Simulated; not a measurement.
**What other settings do to the phonons of ZrSeS monolayer, Janus**

Wanted: the effect of changed and faulty phonon settings on ZrSeS monolayer, Janus.

Program: an electronic-structure code. Level of theory: DFT LDA, scalar-relativistic, plane waves, PAW. Results are calculated unless marked as measured.

## (1) The structure

The cell holds 3 atoms: 1 Zr, 1 S and 1 Se. Its edges and angles: a = 3.656 Å, b = 3.656 Å, c = 30.000 Å, α = 90.0°, β = 90.0°, γ = 120.0°. Vacuum lies along c.

## (2) Linear response at the zone centre

The cell comes from relaxations at this level that are not shown. The zone centre comes first: it holds the modes that light can see, as far as symmetry allows. The response to a homogeneous field gives the Born charges and the dielectric tensor, and its change with displacement the Raman tensors.

The input, input.yaml:

```yaml
crystal:
  lattice:
    - [3.6561441632, 0.0, 0.0]
    - [-1.8280720816, 3.1663137252, 0.0]
    - [0.0, 0.0, 30.0]
  atoms:
    - { symbol: Zr, position: [0.0, 0.0, 0.3348976179] }
    - { symbol: S, position: [0.3333333333, 0.6666666667, 0.3809943532] }
    - { symbol: Se, position: [0.6666666667, 0.3333333333, 0.2807746956] }
  periodic: [true, true, false]
kpoints:
  mp_grid: { grid: [12, 12, 1] }
hamiltonian:
  xc: lda
scf:
  occupations: { method: fixed }
output:
  eigenvalues: true
phonons:
  method: dfpt
  dielectric: true
  raman: true
```

On the command line:

```bash
$ dft run input.yaml --threads 8 --pin off --max-ram 14336MiB --backend cpu --events-out ev --progress --plain --runs-dir out
```

Numbers of over 12 decimals in the logs are rounded to 6 here.

Output:

```text
Warning: phonons.dielectric: true without phonons.rigid_motions: the static dielectric tensor ε⁰ will be withheld (ε∞, Z* and the rows of modes are given); for a crystal or a slab, whose only rigid motions are the translations, set phonons.rigid_motions: translations
Engine: dft, aarch64-unknown-linux-gnu
Pseudopotentials: kind: paw
Pseudopotential: Zr, paw, valence charge 12, recommended cutoff 420 eV (normal), Zr.paw
Pseudopotential: S, paw, valence charge 6, recommended cutoff 420 eV (normal), S.paw
Pseudopotential: Se, paw, valence charge 16, recommended cutoff 420 eV (normal), Se.paw
Functional definition: SPW92
  exchange = slater_x
  correlation = pw_c
Crystal: 3 atoms, lattice volume = 347.295 Å³
Basis set: ecut = 420 eV, 6689 PW (Γ), exchange–correlation on 50×50×432 points (8 copies of the dense FFT grid, shifted against one another)
Bands: 21, of which v1, the nominal top of the filled ones, is band 17 counted from 1 (16 counted from 0)
Symmetry: 6 space group operations
k-points: 43 of 144 (irreducible under 2 space group operations, time reversal used)
Non-local potential: Zr, projectors of the file, l = 0: 3, l = 1: 2, l = 2: 2, l = 3: 2
Non-local potential: S, projectors of the file, l = 0: 2, l = 1: 2, l = 2: 2
Non-local potential: Se, projectors of the file, l = 0: 2, l = 1: 2, l = 2: 3, l = 3: 1
PAW form: soft (Blöchl's): semilocal exchange-correlation on the pseudo side does not see the compensation charge
PAW frozen core: Zr, regenerated for the run's functional, and the local potential with it (the file was generated under x = pbe(κ = 0.804, μ = 0.219515), c = pbe(β = 0.066725))
PAW frozen core: S, regenerated for the run's functional, and the local potential with it (the file was generated under x = pbe(κ = 0.804, μ = 0.219515), c = pbe(β = 0.066725))
PAW frozen core: Se, regenerated for the run's functional, and the local potential with it (the file was generated under x = pbe(κ = 0.804, μ = 0.219515), c = pbe(β = 0.066725))
PAW one-centre angular grid: Zr, 590 points (default); XC on 64 Gauss nodes
PAW one-centre angular grid: S, 110 points (default); XC on 64 Gauss nodes
PAW one-centre angular grid: Se, 590 points (default); XC on 64 Gauss nodes
Initial density: superposition of atomic densities (neutral atoms: chi_scale 0, normalization atom), corrected by the library's trained network
Initial wavefunctions: pseudopotential atomic-orbital guess
Functional: x = slater, c = lda
SCF iter   1: F=—  HF=-10334.509387 eV  |F-HF|=—  |Δ(HF+E_count)|=         —  Δρ=2.91e-3  dr2=7.79e-2  ethr=1.77e-3  ⟨swp⟩=6.8  Hψ=4847  notcnv=0  defer=81
preconditioner: auto → none  [insulator: Δε(μ)=0.501 eV  Ē_g=7.667 eV  n_scr=16 (ndim 8)  ℏωp=8.0 eV  f_vac=0.775  ε∞_Penn≈2.1]
SCF iter   2: F=—  HF=-10334.575238 eV  |F-HF|=—  |Δ(HF+E_count)|=   6.59e-2  Δρ=4.20e-3  dr2=7.15e-1  ethr=2.29e-4  ⟨swp⟩=4.5  Hψ=2158  notcnv=0  defer=86  recentre
SCF iter   3: F=—  HF=-10334.501341 eV  |F-HF|=—  |Δ(HF+E_count)|=   7.39e-2  Δρ=1.81e-3  dr2=2.52e-2  ethr=2.29e-4  ⟨swp⟩=4.1  Hψ=1693  notcnv=0  defer=86
SCF iter   4: F=—  HF=-10334.498848 eV  |F-HF|=—  |Δ(HF+E_count)|=   2.49e-3  Δρ=9.57e-4  dr2=1.46e-3  ethr=7.40e-5  ⟨swp⟩=2.5  Hψ=1585  notcnv=0  defer=85
SCF iter   5: F=—  HF=-10334.499019 eV  |F-HF|=—  |Δ(HF+E_count)|=   1.71e-4  Δρ=2.09e-4  dr2=9.55e-5  ethr=4.31e-6  ⟨swp⟩=3.5  Hψ=1972  notcnv=0  defer=86
SCF iter   6: F=—  HF=-10334.499078 eV  |F-HF|=—  |Δ(HF+E_count)|=   5.91e-5  Δρ=3.88e-5  dr2=6.78e-6  ethr=2.81e-7  ⟨swp⟩=3.2  Hψ=1502  notcnv=0  defer=84
SCF iter   7: F=—  HF=-10334.499083 eV  |F-HF|=—  |Δ(HF+E_count)|=   4.58e-6  Δρ=1.19e-5  dr2=1.07e-6  ethr=1.99e-8  ⟨swp⟩=3.4  Hψ=1969  notcnv=0  defer=84
SCF iter   8: F=—  HF=-10334.499166 eV  |F-HF|=—  |Δ(HF+E_count)|=   8.27e-5  Δρ=4.55e-6  dr2=5.45e-8  ethr=3.14e-9  ⟨swp⟩=2.6  Hψ=1382  notcnv=0  defer=83
SCF iter   9: F=—  HF=-10334.499166 eV  |F-HF|=—  |Δ(HF+E_count)|=   1.05e-7  Δρ=9.52e-7  dr2=2.05e-9  ethr=1.60e-10  ⟨swp⟩=3.1  Hψ=1866  notcnv=0  defer=83
SCF iter  10: F=—  HF=-10334.499166 eV  |F-HF|=—  |Δ(HF+E_count)|=   5.14e-9  Δρ=1.73e-7  dr2=1.00e-10  ethr=6.02e-12  ⟨swp⟩=4.1  Hψ=2154  notcnv=0  defer=83
SCF iter  11: F=-10334.499166 eV  HF=-10334.499166 eV  |F-HF|=3.27e-11  |Δ(HF+E_count)|=  3.02e-10  Δρ=3.73e-8  dr2=4.43e-12  ethr=1.00e-12  ⟨swp⟩=19.0  Hψ=7828  notcnv=0
SCF 1 converged in 11 iterations: F = -10334.499166 eV  dr2 = 4.43e-12
  greatest PAW one-centre occupation: 1.000 electrons in one spin orbital (limit 2), on the Se atom at site 2 (counted from 0), in its partial waves of l = 2
DFPT response loops at Γ: preconditioner auto → none (the input reference at scf.mixing.eps_inf says where Resta's filter doesn't serve); β = 0.50; Broyden in place of MSR1
── the response to a field inside a basis, on 16×16×2 k-points: an SCF that follows is theirs, and a resumed run solves both again ──
Bands: 18, of which v1, the nominal top of the filled ones, is band 17 counted from 1 (16 counted from 0)
k-points: 136
Initial density: handed on by an earlier stage of this run
Initial wavefunctions: pseudopotential atomic-orbital guess (no wavefunctions were taken with the density)
Eigensolver: Dense (136 Hₖ)
SCF iter   1: F=—  HF=-10334.494426 eV  |F-HF|=—  |Δ(HF+E_count)|=         —  Δρ=4.62e-5  dr2=2.84e-6  ethr=1.00e-1
preconditioner: auto → none  [insulator: Δε(μ)=0.532 eV  Ē_g=6.192 eV  n_scr=16 (ndim 8)  ℏωp=8.0 eV  f_vac=0.774  ε∞_Penn≈2.7]
SCF iter   2: F=—  HF=-10334.494427 eV  |F-HF|=—  |Δ(HF+E_count)|=   1.08e-6  Δρ=2.67e-5  dr2=7.75e-6  ethr=8.35e-9
SCF iter   3: F=—  HF=-10334.494428 eV  |F-HF|=—  |Δ(HF+E_count)|=   8.38e-7  Δρ=2.68e-5  dr2=1.59e-5  ethr=8.35e-9
SCF iter   4: F=—  HF=-10334.494427 eV  |F-HF|=—  |Δ(HF+E_count)|=   1.41e-6  Δρ=9.17e-6  dr2=5.81e-7  ethr=8.35e-9
SCF iter   5: F=—  HF=-10334.494427 eV  |F-HF|=—  |Δ(HF+E_count)|=   3.81e-8  Δρ=3.27e-6  dr2=1.16e-8  ethr=1.71e-9
SCF iter   6: F=—  HF=-10334.494427 eV  |F-HF|=—  |Δ(HF+E_count)|=   1.71e-9  Δρ=6.97e-7  dr2=5.75e-10  ethr=3.40e-11
SCF iter   7: F=-10334.494427 eV  HF=-10334.494427 eV  |F-HF|=2.55e-11  |Δ(HF+E_count)|=  1.16e-10  Δρ=9.30e-8  dr2=1.85e-11  ethr=1.69e-12
SCF 1 converged in 7 iterations: F = -10334.494427 eV  dr2 = 1.85e-11
DFPT response loops at Γ: mixed as the last ones told, above
DFPT response loops at Γ: mixed as the last ones told, above
SCF converged after 11 iterations
Free energy (F): -10334.499166 eV
Harris-Foulkes:  -10334.499166 eV  (|F-HF|=3.27e-11)
Internal energy: -10334.499166 eV  (E = F + TS)
E sigma→0 (E₀):  -10334.499166 eV
Fermi energy:    -5.908356 eV
--- Per-component energies (eV) ---
  E_band       = -1010.504451
  E_kinetic    = 561.813921
  E_local      = -58105.632467  (includes V_loc(G=0)·N_el)
  E_nonlocal   = -477.857475
  E_hartree    = 28631.866533
  E_xc         = -361.661294
  E_vxc        = -378.513080  (∫ρ·V_xc dr)
  E_paw        = -5243.983344  (= ΣΔE_a)
  E_vpaw       = 125.952125  (= ΣTr[D̂ρ^β])
  E_aug_tail   = -0.000574  (compensation charges beyond the density's cutoff)
  E_ewald      = 24658.214574
  E_core_change = 2.740961  (= ΣΔE_core)
  E_smearing   = -0.000000  (= −TS)
  E_closure    = 0.000000  (closes the sum)
  Σ components = -10334.499166   (vs F -10334.499166, Δ=0.00e0)
--- Band table (eV; the first three rows and the last of 43) ---
  k-point 0: bands = [... 13 lower, -8.9073, -7.2485, -5.9084, -5.9084, -4.7643, -4.7643, -3.9700, -1.1009]
  k-point 1: bands = [... 13 lower, -8.8678, -7.0721, -6.4914, -6.1812, -4.6737, -4.4526, -3.8214, -1.5178]
  k-point 2: bands = [... 13 lower, -8.7749, -7.6099, -6.7425, -6.6004, -4.7822, -3.9358, -3.5255, -1.9619]
  k-point 42: bands = [... 13 lower, -8.9015, -8.4059, -8.2456, -7.4239, -4.2121, -3.6608, -2.8398, -1.6812]
--- Phonons (Γ-DFPT): 6 representative perturbations + reference, on 43 of 144 k-points (Σ response iterations 30) ---
  k mesh reduced under 2 symmetry operations, with k and −k counted as one. Each operation leaves every solved perturbation unchanged. A smaller set is not considered because the run solves the response to a homogeneous field
  ASR residual: 7.750e-5 → 0.000e0 eV/Å²; symmetrization residual: 1.651e-5 eV/Å²
  ASR residual per site (eV/Å²): 2.97e-5 7.75e-5 4.84e-5
  Γ frequencies (cm⁻¹): 0.00 0.00 0.00 120.78 120.78 229.63 229.63 230.91 323.88
  ε∞ (high-frequency dielectric tensor):
        3.936110    -0.000000     0.000000
       -0.000000     3.936110     0.000000
        0.000000     0.000000     1.166149
  α∞ (the layer's polarisability for a field applied outside it; Å, Gaussian; ε∞ is over the cell's 30.000 Å):
        7.009447    -0.000000     0.000000
       -0.000000     7.009447     0.000000
        0.000000     0.000000     0.396652
  ε⁰ (static dielectric tensor): not given — the deck does not say what the cell's rigid motions are, and on a molecule in a box or a wire the rigid rotations would enter the sum over the modes at Γ. For a crystal or a slab, whose only rigid motions are the translations, set phonons.rigid_motions: translations.
  Born effective charges Z* (e; rows j = field, columns β = displacement):
    site 0:
         7.42885   -0.00000    0.00000
        -0.00000    7.42885   -0.00000
         0.00000   -0.00000    0.33930
    site 1:
        -3.81643    0.00000    0.00000
         0.00000   -3.81643    0.00000
        -0.00000    0.00000   -0.19903
    site 2:
        -3.61241    0.00000   -0.00000
         0.00000   -3.61241   -0.00000
        -0.00000   -0.00000   -0.14026
  Z* charge neutrality: 1.003e-3 e pre-enforcement
  solved inside a basis spanned on kpoints, on 16×16×2 k-points transformed towards the longest dipole: ε∞ is read to err by 1.4e-2, Z* by 4.8e-2 e (field_mesh: kpoints solves on kpoints); Z* is corrected for what the basis lacks
  Raman tensors (in the event stream and the table raman_tensors.tsv): an entry may err by 4.6e0 Å², one of the second-order susceptibility by 3.4e0 pm/V (basis, points and sum rule); their sum over the sites missed zero by 9.482e-4 Å² ahead of its enforcement
  optical modes at Γ without the LO–TO term, one row a degenerate level:
      ω (cm⁻¹)  modes    IR ((D/Å)²/amu)  static Raman (Å⁴/amu)  depolarisation
        120.78      2            33.6780               129.1504           0.750
        229.63      2            22.8241               166.4526           0.750
        230.91      1             0.0047              5413.1923           0.122
        323.88      1             0.0587              1312.0351           0.130
```

It took 8.6 min on 8 threads of Arm Neoverse V1, shared host; peak memory 3.2 GiB; 62 min of CPU time.

This step gave:

- gap on the k-mesh: 0.5037 eV
- sum-rule residual before enforcement: 7.75e-5 eV/Å²
- miss of the charge sum rule: 0.001003 e
- estimated error of the dielectric tensor: 0.01382
- estimated error of the Born charges: 0.04762 e
- point group: 3m
- area per atom: 3.859 Å²
- highest optical mode at the zone centre (no LO-TO term): 323.9 cm⁻¹
- lowest optical zone-centre mode: 120.8 cm⁻¹
- largest Born charge (third of the trace): 5.066 e

Without the LO-TO term. Patterns of degenerate modes are one choice out of their space. The modes at Γ (shares of kinetic energy by element, %):

| mode | frequency (cm⁻¹) | symmetry | Zr % | S % | Se % |
| --- | --- | --- | --- | --- | --- |
| 1 | 0.0 | acoustic | 45 | 16 | 39 |
| 2 | 0.0 | acoustic | 45 | 16 | 39 |
| 3 | 0.0 | acoustic | 45 | 16 | 39 |
| 4 | 120.8 | E | 48 | 0 | 52 |
| 5 | 120.8 | E | 48 | 0 | 52 |
| 6 | 229.6 | E | 7 | 84 | 9 |
| 7 | 229.6 | E | 7 | 84 | 9 |
| 8 | 230.9 | A1 | 22 | 18 | 60 |
| 9 | 323.9 | A1 | 33 | 66 | 1 |

Displacements in mode 5 (120.8 cm⁻¹), the largest set to 1:
```
Zr1 -0.89 -0.09  0.00
S2   0.07  0.01  0.00
Se3  1.00  0.10  0.00
```

Displacements in mode 9 (323.9 cm⁻¹), the largest set to 1:
```
Zr1  0.00  0.00 -0.42
S2   0.00  0.00  1.00
Se3  0.00  0.00  0.07
```

Before it was imposed, the acoustic sum rule was missed by 7.7e-5 eV/Å² and the charge sum rule by 0.0010 e. Small misses are needed for a sound result but don't prove that mesh and cutoff are converged. The lowest optical mode is real, 121 cm⁻¹.

## (3) Response at finite wavevector

Stability and thermal properties need the whole zone. Linear response on a 3×3×1 q mesh gives force constants as far as a supercell of that size would, and the tensors from the zone-centre run are typed in so that the long-range dipole term is interpolated apart.

input.yaml, the sections that differ from step 2:

```yaml
phonons:
  method: dfpt
  qmesh: [3, 3, 1]
  temperatures: { t_max: 1000, t_step: 50 }
  qpath:
    path:
      - [0.0, 0.0, 0.0]
      - [0.5, 0.0, 0.0]
      - [0.33333333, 0.33333333, 0.0]
      - [0.0, 0.0, 0.0]
    npoints: 10
  isolated: true
  non_analytic_term:
    high_frequency_dielectric_tensor: [[3.9361, 0.0, 0.0], [0.0, 3.9361, 0.0], [0.0, 0.0, 1.1661]]
    born_effective_charges:
      - { species: Zr, tensor: [[7.4288, 0.0, 0.0], [0.0, 7.4288, 0.0], [0.0, 0.0, 0.3393]] }
      - { species: S, tensor: [[-3.8164, 0.0, 0.0], [0.0, -3.8164, 0.0], [0.0, 0.0, -0.199]] }
      - { species: Se, tensor: [[-3.6124, 0.0, 0.0], [0.0, -3.6124, 0.0], [0.0, 0.0, -0.1403]] }
    source: "zone-centre run at this cell"
# crystal, kpoints, hamiltonian, scf, output: as in step 2
```

Output:

```text
Warning: phonons: the dynamical matrix that this run interpolates holds no multipole term above the dipole-dipole one, and a site of this crystal is no centre of inversion, so its interpolated transverse optical and acoustic branches and sound speeds can stay off near Gamma, and the density of states and the thermodynamics with them. What a run solves at a wave vector of phonons.qpoints, Gamma apart, where the deck admits one, is free of this, and under fd what a larger phonons.supercell samples
[...]
Crystal: 3 atoms, lattice volume = 347.295 Å³
Basis set: ecut = 420 eV, 6689 PW (Γ), exchange–correlation on 50×50×432 points (8 copies of the dense FFT grid, shifted against one another)
Bands: 21, of which v1, the nominal top of the filled ones, is band 17 counted from 1 (16 counted from 0)
Symmetry: 6 space group operations
k-points: 19 of 144 (time reversal used)
[...]
SCF iter   1: F=—  HF=-10334.509732 eV  |F-HF|=—  |Δ(HF+E_count)|=         —  Δρ=2.92e-3  dr2=7.88e-2  ethr=1.77e-3  ⟨swp⟩=6.8  Hψ=2156  notcnv=0  defer=35
[...]
SCF iter  12: F=-10334.499166 eV  HF=-10334.499166 eV  |F-HF|=9.28e-11  |Δ(HF+E_count)|=  4.91e-11  Δρ=1.39e-8  dr2=6.92e-13  ethr=1.00e-12  ⟨swp⟩=18.3  Hψ=3160  notcnv=0
SCF 1 converged in 12 iterations: F = -10334.499166 eV  dr2 = 6.92e-13
[...]
NSCF: frozen V_eff on 19 k-points
[...]
DFPT response loops at q = (0, 0, 0) (fractional): preconditioner auto → none (the input reference at scf.mixing.eps_inf says where Resta's filter doesn't serve); β = 0.50; Broyden in place of MSR1
[...]
SCF converged after 12 iterations
Free energy (F): -10334.499166 eV
[...]
Internal energy: -10334.499166 eV  (E = F + TS)
E sigma→0 (E₀):  -10334.499166 eV
Fermi energy:    -5.908355 eV
[...]
--- Band table (eV; the first three rows and the last of 19) ---
  k-point 0: bands = [... 13 lower, -8.9073, -7.2485, -5.9084, -5.9084, -4.7643, -4.7643, -3.9700, -1.1009]
  k-point 1: bands = [... 13 lower, -8.8678, -7.0721, -6.4914, -6.1812, -4.6737, -4.4526, -3.8214, -1.5178]
  k-point 2: bands = [... 13 lower, -8.7749, -7.6099, -6.7425, -6.6004, -4.7822, -3.9358, -3.5255, -1.9619]
  k-point 18: bands = [... 13 lower, -9.5046, -8.2706, -8.0516, -7.9823, -3.9669, -3.4245, -3.1813, -1.1610]
--- Phonons (Γ-DFPT): 6 representative perturbations + reference (Σ response iterations 24) ---
  ASR residual: 2.403e-5 → 0.000e0 eV/Å²; symmetrization residual: 5.332e-6 eV/Å²
  ASR residual per site (eV/Å²): 1.63e-5 2.40e-5 2.12e-5
  Γ frequencies (cm⁻¹): 0.00 0.00 0.00 120.78 120.78 229.63 229.63 230.91 323.88
--- Phonons (arbitrary-q DFPT): 3 irreducible q on the 3×3×1 mesh ---
  q = [0.0000, 0.0000, 0.0000] (star 1, of the zone-centre solve; hermiticity 6.90e-7, symmetrization 1.53e-12): -0.00 -0.00 0.00 120.78 120.78 229.63 229.63 230.91 323.88
  q = [0.0000, 0.3333, 0.0000] (star 6, 9 solved perturbations on 78 of 144 k-point pairs; hermiticity 8.53e-7, symmetrization 7.21e-10): 50.76 88.69 124.77 137.48 190.05 215.85 229.20 284.81 313.02
  q = [0.3333, 0.3333, 0.0000] (star 2, 6 solved perturbations in 327 linear systems a pass and spin channel, the states on 78 of 144 k-point pairs; hermiticity 4.90e-7, symmetrization 9.98e-7): 56.16 142.89 145.28 176.89 182.11 204.14 262.07 288.25 294.21
  sum rule: each row above includes the acoustic sum rule's correction from the zone centre's row sums; it moved no ω² by more than (0.45 cm⁻¹)²
  mesh force constants: q→R imaginary residual 0.00e0; ASR residual 2.403e-5 → 0.000e0 eV/Å²; symmetrization residual 1.243e-14 eV/Å²
  interpolated dispersion: 31 rows × 9 modes
  density of states and harmonic sums: on the 21×21×1 q-mesh, interpolated from the force constants of a 3×3×1 supercell (with the dipole–dipole term of supplied tensors)
  largest difference from the sums on the solved wave vectors: F 8.64e-2 eV, S 1.15e-4 and C_V 2.80e-5 eV/K
  zero-point energy: 0.101811 eV/cell   skipped modes (ω ≤ 0): 3   left out of the sums: 7.56e-4 of the cell's modes: C_V's classical limit lies that fraction below 3 k_B per atom; for a crystal, a wire or a layer, F and S can be off by more, and a phonons.interpolated_qmesh denser along its periods is the remedy for the sampling
```

Elapsed: 3.3 min, on 8 threads; peak memory 1.9 GiB; 25 min of CPU time.

This step gave:

```yaml
sum_rule_residual_before_enforcement: 2.40e-5 eV/Å²
lowest_frequency_on_the_path: 0 cm⁻¹
highest_frequency_on_the_path_or_at_a_solved_wavevector: 323.9 cm⁻¹
mean_frequency: 180.8 cm⁻¹
lowest_mode_on_the_q_mesh_acoustic_modes_at_gamma_apart: 50.76 cm⁻¹
zero_point_energy_per_atom: 33.94 meV
heat_capacity_at_300_k: 23.12 J/(mol atoms K)
vibrational_entropy_at_300_k: 33.08 J/(mol atoms K)
```

Frequencies (cm⁻¹) solved at each irreducible wavevector; negative means imaginary. Frequencies by wavevector, by row:

| q in reciprocal lattice units | star | mode 1 | mode 2 | mode 3 | mode 4 | mode 5 | mode 6 | mode 7 | mode 8 | mode 9 |
| --- | --- | --- | --- | --- | --- | --- | --- | --- | --- | --- |
| 0 0 0 | 1 | 0 | 0 | 0 | 120.8 | 120.8 | 229.6 | 229.6 | 230.9 | 323.9 |
| 0 0.3333 0 | 6 | 50.8 | 88.7 | 124.8 | 137.5 | 190.1 | 215.8 | 229.2 | 284.8 | 313 |
| 0.3333 0.3333 0 | 2 | 56.2 | 142.9 | 145.3 | 176.9 | 182.1 | 204.1 | 262.1 | 288.2 | 294.2 |

Symmetry leaves 3 wavevectors to solve. The lowest mode among them, the acoustic zeros apart, lies at q = (0, 0.333, 0) and is real, 50.8 cm⁻¹.

(Part 1 of 2 ends here.)

[Logs are printed without paths, hosts, clocks, repeated set-up lines and the standing remarks that a program may print on its own settings, such as how far it seeks lower states.]

[Hosts, paths, dates, database ids (printed as entryN), source tags and the programs' standing remarks are cut or masked in the printed files.]
